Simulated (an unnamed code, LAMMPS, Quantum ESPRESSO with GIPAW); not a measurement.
# What 29Si NMR sees in a model aluminosilicate glass

The model is an aluminosilicate glass of 27 atoms, Si5Al4CaO17, relaxed by DFT.

```csv
atom,surroundings,further,mean bond (Å),bridge angle (°)
Si1,Q4,"next 1 Al, 3 Si",1.634,144
Si2,Q4,"next 2 Al, 2 Si",1.634,136
Si3,Q4,"next 2 Al, 2 Si",1.658,128
Si4,Q4,"next 1 Al, 3 Si",1.638,142
Si5,Q4,"next 2 Al, 2 Si",1.635,146
```

Q: Estimate the NMR parameters of these atoms (PBE; GIPAW shieldings, PAW field gradients).

To turn shieldings into shifts, lines fitted to measured solids are used. 29Si: δ = (307.6 − σ) / 1.246, zero at TMS, fitted to 11 measured sites in Al2Si2O5(OH)4, Al2SiO5, BaSiO3, Li2Si2O5, LiAlSi2O6, Mg3Si4O10(OH)2, Na2Si2O5, SiO2 and SrLi2SiO4 and others, with a scatter of 1.4 ppm (standard error over the points kept). Those crystals were relaxed in atoms and cell by the unnamed code on the PAW set used for this model (soft_1). The σ that goes into the line is σ_iso plus the shape term of a spherical sample, 7.3 ppm here. No line is used for 43Ca: fewer than four measured compounds were at hand. The silicon line rests on four-coordinate oxides alone.

σ_iso holds no macroscopic shape term. These nuclei have spin ½ and no quadrupolar coupling.

```
atom  σ_iso (ppm)  span (ppm)  δ_iso (ppm)
 Si1        427.6        11.3       -102.1
 Si2        413.9        95.5        -91.2
 Si3        405.6        73.9        -84.5
 Si4        426.8        29.5       -101.5
 Si5        426.6        72.8       -101.4
```

Over the 5 sites of class Q4, δ_iso falls with the mean bridging angle, by 1.0 ppm for each degree (correlation -0.97; few points, so a rough guide). A cell this small, quenched at 20 K/ps, samples local units but gives no reliable shares of them. The k mesh (2×2×2, shifted) is coarse and was not converged for this cell. The reference line of 29Si has a scatter of 1.4 ppm.

Measured cost of this study's runs, whether or not they are used above (PBE, CaAl4Si5O17, 27 atoms, k-mesh 2×2×2), on shared hosts:

| program | run | cutoff | hardware | wall time |
| --- | --- | --- | --- | --- |
| unnamed code | SCF and fields at the nuclei | 420 eV | 4 threads of Arm Neoverse V1 | 12 s |

Each time is that of one step. Some steps read the files of earlier runs, which need not all be listed here.

[Logs are printed without paths, hosts, clocks, repeated set-up lines and the standing remarks that a program may print on its own settings, such as how far it seeks lower states.]

[Hosts, paths, dates, database ids (printed as entryN), source tags and the programs' standing remarks are cut or masked in the printed files.]

[Where a shifted k mesh is named, it is that of the shielding runs; field gradients and relaxations by the unnamed code can have run on the unshifted mesh.]

[This study's Quantum ESPRESSO runs used a patched development version (8.0dev).]
